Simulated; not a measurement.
In doubt: masses and optical values from hybrid runs of this build are listed as unsure (in some of the runs), which bears on the screening that GW takes from such a start.

The crystal is PtSe2 (1T monolayer).

The cell holds 3 atoms: 1 Pt and 2 Se. Its edges and angles: a = 3.703 Å, b = 3.703 Å, c = 28.400 Å, α = 90.0°, β = 90.0°, γ = 120.0°. Vacuum lies along c.

```xyz
3
Lattice="3.7032 0.0000 0.0000 -1.8516 3.2070 0.0000 0.0000 0.0000 28.4000" Properties=species:S:1:pos:R:3
Pt    0.0000    0.0000   14.2000
Se    0.0000    2.1380   15.4920
Se    1.8516    1.0690   12.9080
```

The structure was relaxed with PBEsol. The runs that relaxed it are not among those shown. Spin-orbit coupling is left out unless a run names it.

Gaps computed with an electronic-structure code without a self-energy: HSE06 2.02 eV, r2SCAN 1.66 eV and PBE0 2.64 eV.

**Question.** What gap should G0W0 on HSE06 give (6×6×1 mesh, 410 empty bands, screening to 66 eV, PAW set soft_1 files)?

About 2.95 eV: on its mesh the run moves the gap from 2.29 eV by +0.66 eV. Among the scalar-relativistic levels given, PBE0 is nearest (−0.31 eV). Bands and cutoff are finite, so the gap is not at the basis limit. The miss can reach some tenths of an eV and take either sign; the mesh is an error of its own. The mesh in the plane is coarse for a sheet; gap and any exciton binding can still move on denser ones. The runs have no spin polarisation. For a closed low-spin shell that is the natural state; where a d or f shell is open it is a constraint, and the gap is then not the crystal's own. With d states at the gap, one-shot GW leans hard on its start. The many-body steps are scalar-relativistic: spin-orbit coupling is not in them.

Wall times in the study that this comes from, which may hold more runs than are used here (PtSe2, 3 atoms), all on 1 × NVIDIA H100 80GB HBM3 (shared by up to 6 runs) with 3 threads of AMD EPYC 7R13 (Zen 3), shared host:

| run | level | k-mesh | cutoff | empty bands | screening cutoff | frequencies | wall time |
| --- | --- | --- | --- | --- | --- | --- | --- |
| SCF and bands | HSE06 | 6×6×1 | 420 eV | – | – | – | 34 s |
| SCF and bands | r2SCAN | 9×9×1 | 500 eV | – | – | – | 7.1 s |
| G0W0 | HSE06 | 6×6×1 | 420 eV | 410 | 66 eV | contour deformation | 49 s |
| SCF and bands | PBE0 | 6×6×1 | 420 eV | – | – | – | 31 s |

[Paths, hosts, dates, memory and timing lines, banners, echoed tables and standing remarks are left out of the program output.]

[Logs are printed without paths, hosts, clocks, repeated set-up lines and the standing remarks that a program may print on its own settings, such as how far it seeks lower states.]

[Runs of the session that timed out or met a known fault of the program may be left out.]

[Cells called generated may have been cut or substituted from an entry of the Crystallography Open Database or the Materials Project.]

[Hosts, paths, dates, database ids (printed as entryN), source tags and the programs' standing remarks are cut or masked in the printed files.]
